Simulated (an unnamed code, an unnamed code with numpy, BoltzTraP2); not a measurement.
## Ca2TeS (invented, started as alpha-NaFeO2): hole mobility, acoustic against temperature, fitted and tested on a withheld row

System: Ca2TeS (invented, started as alpha-NaFeO2), 1 S, 1 Te and 2 Ca in the cell, space group R-3m. Cell as run: a = 7.346, b = 7.346, c = 7.346 Å, angles 33.2, 33.2, 33.2°, 4 atoms. From the study “What limits the mobility in Ca2TeS (invented, started as alpha-NaFeO2)”.

Method: DFT PBEsol, scalar-relativistic, plane waves, PAW (unnamed code). Settings shared by all rows: cutoff 420 eV. The relaxation-time mobilities include in-scattering, computed again from the inputs after a first pass without it. The continuum model cannot tell whether a carrier traps itself on a few atoms, as holes do in many halides and oxides. Two models stand side by side: the polaron model dresses the carrier and counts polar modes alone, while the relaxation-time model keeps the bare mass and adds acoustic and impurity scattering, so their mobilities need not agree. Hellwarth's formula also reads low where kT is well under the phonon energy, by about 3kT/2ħω. These are closed-form models on parabolic, isotropic bands, good for trends.

Models at n = N_ionised = 1e16 cm^-3; no intervalley or optical deformation scattering.

Computed values, one withheld:

| temperature (K) | hole mobility, acoustic (cm²/Vs) |
| --- | --- |
| 100 | 5050 |
| 150 | 2750 |
| 200 | ? |
| 300 | 973 |
| 400 | 632 |
| 500 | 452 |
| 700 | 273 |

**Question.** Choose a law, fit it, and give the withheld hole mobility, acoustic (temperature = 200 K).

**Law.** Phonon-limited mobilities often follow a power of the temperature over a limited range, a straight line of ln μ against ln T. Only rows from 200 K up are used. In symbols, ln μ = c0 + c1 ln T, with hole mobility, acoustic in cm²/Vs.

**Fit.** Least squares on 4 rows: the means are 6.11525 for ln T and 6.26312 for ln μ; the sums about the means are Sxx = 0.384441 and Sxy = -0.576695. So c1 = Sxy/Sxx = -1.5001 and c0 = 6.26312 − c1 × 6.11525 = 15.437.

| temperature (K) | ln T | ln μ | computed | fit | computed − fit |
| --- | --- | --- | --- | --- | --- |
| 300 | 5.7038 | 6.8804 | 973 | 973.3 | -0.3 |
| 400 | 5.9915 | 6.4489 | 632 | 632.2 | -0.2 |
| 500 | 6.2146 | 6.1137 | 452 | 452.4 | -0.4 |
| 700 | 6.5511 | 5.6095 | 273 | 273.1 | -0.1 |

The exponent is c1 = -1.5, so μ goes as T^-1.5 over this range. This recovers the T^(−3/2) law that the deformation-potential formula has built in.

**Prediction.** At temperature = 200 K, ln T = 5.2983, the fit gives ln μ = 7.4890, so the law predicts 1788.3 cm²/Vs. The computed value is 1790 cm²/Vs, 1.7 above the prediction (0.1 % of it). The row lies beyond the fitted rows, so this is an extrapolation.

Measured cost of this study's runs, whether or not they are used above (PBEsol, Ca2TeS, 4 atoms), all on 2 threads of Arm Neoverse V1, shared host:

| program | run | k-mesh | cutoff | dense mesh | runs | wall time |
| --- | --- | --- | --- | --- | --- | --- |
| unnamed code | SCF | 6×6×6 | 420 eV | – | 2 | 2.7 to 3 s each |
| unnamed code | cell relaxation | 6×6×6 | 420 eV | – | 1 | 14 s |
| unnamed code | cell relaxation | 9×9×9 | 420 eV | – | 2 | 15 to 26 s each |
| unnamed code | SCF | 9×9×9 | 420 eV | – | 1 | 18 s |
| unnamed code | SCF, dense-mesh levels and bands, from a saved state | 9×9×9 | 420 eV | 18×18×18 | 1 | 34 s |
| unnamed code | SCF and states at listed k-points, from a saved state | 9×9×9 | 420 eV | – | 1 | 11 s |
| BoltzTraP2 | BoltzTraP2 interpolation and integration | – | – | 18×18×18 | 1 | 5.9 s |
| unnamed code | relaxation of atoms and states at listed k-points | 6×6×6 | 420 eV | – | 6 | 8 to 17 s each |
| unnamed code | DFPT phonons | 9×9×9 | 420 eV | – | 1 | 9 min |

[Hosts, paths, dates, database ids (printed as entryN), source tags and the programs' standing remarks are cut or masked in the printed files.]
